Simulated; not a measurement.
System: Sc2CS2 MXene monolayer.

The cell holds 5 atoms: 2 S, 2 Sc and 1 C. Its edges and angles: a = 3.466 Å, b = 3.466 Å, c = 23.598 Å, α = 90.0°, β = 90.0°, γ = 120.0°. Vacuum lies along c.

```xyz
5
Lattice="3.4659 0.0000 0.0000 -1.7330 3.0016 0.0000 0.0000 0.0000 23.5985" Properties=species:S:1:pos:R:3
S     0.0000    2.0011    9.0000
Sc    1.7330    1.0005   10.4658
C     0.0000    0.0000   11.7992
Sc    0.0000    2.0011   13.1327
S     1.7330    1.0005   14.5985
```

Level of theory: plane-wave DFT, PBE-D3(BJ), built-in PAW. Run with cutoff 420 eV, 18×18×1 k-mesh, smearing width 0.05 eV, 1 layers, stack Sc2CS2 MXene monolayer. The main runs have no spin polarisation; a magnetic state could lie lower and would change these results.

Question: Give the electronic bands at this level of theory.

An even count of 38 valence electrons could fill 19 bands, but bands overlap in energy here, so the system is a metal. Of the bands kept, 3 cross the Fermi level on this path.

The electronic bands at the labelled points (eV, zero at the Fermi level):

| point | band 16 | band 17 | band 18 | band 19 | band 20 | band 21 | band 22 | band 23 |
| --- | --- | --- | --- | --- | --- | --- | --- | --- |
| Γ | -0.19 | -0.19 | 0.64 | 1.34 | 1.34 | 3.09 | 3.09 | 3.43 |
| halfway | -0.90 | -0.51 | -0.42 | 0.39 | 0.43 | 2.39 | 3.96 | 4.08 |
| M | -1.03 | -0.99 | -0.64 | -0.14 | 0.17 | 1.82 | 3.83 | 4.78 |
| halfway | -1.31 | -1.18 | -0.74 | -0.74 | -0.32 | 2.73 | 4.28 | 4.54 |
| K | -1.45 | -1.45 | -0.79 | -0.79 | -0.59 | 3.99 | 3.99 | 4.03 |
| halfway | -0.93 | -0.70 | -0.40 | -0.30 | 0.24 | 3.18 | 3.20 | 4.41 |
| Γ | -0.19 | -0.19 | 0.64 | 1.34 | 1.34 | 3.09 | 3.09 | 3.43 |

Measured cost of this study's runs, whether or not they are used above (Sc2CS2, 5 atoms), all on 4 threads of Intel Xeon Platinum 8259CL at 2.50GHz (Skylake/Cascade Lake), shared host:

| run | level | k-mesh | cutoff | runs | wall time |
| --- | --- | --- | --- | --- | --- |
| cell relaxation | PBE-D3(BJ) | 12×12×1 | 420 eV | 1 | 57 s |
| SCF, bands and DOS | PBE-D3(BJ) | 18×18×1 | 420 eV | 2 | 31 to 32 s each |
| SCF and bands | PBE-D3(BJ) | 18×18×1 | 420 eV | 3 | 9.5 to 10 s each |
| relaxation of atoms | PBE-D3(BJ) | 12×12×1 | 420 eV | 2 | 7.2 to 7.3 s each |
| SCF | LDA | 6×6×1 | 420 eV | 2 | 1.8 s each |
| SCF | PBE | 6×6×1 | 420 eV | 2 | 1.8 to 1.9 s each |
| SCF | r2SCAN | 6×6×1 | 500 eV | 2 | 4.8 s each |
| SCF | HSE06 | 6×6×1 | 420 eV | 2 | 33 s each |
| SCF and bands (altered settings) | PBE-D3(BJ) | 18×18×1 | 420 eV | 2 | 8.8 to 10 s each |

[Logs are printed without paths, hosts, clocks, repeated set-up lines and the standing remarks that a program may print on its own settings, such as how far it seeks lower states.]

[Hosts, paths, dates, database ids (printed as entryN), source tags and the programs' standing remarks are cut or masked in the printed files.]

[Maps of the electrostatic potential energy from the program leave out the sawtooth potential of an applied field or a dipole correction, so their vacuum need not be flat; planar profiles and work functions include it.]
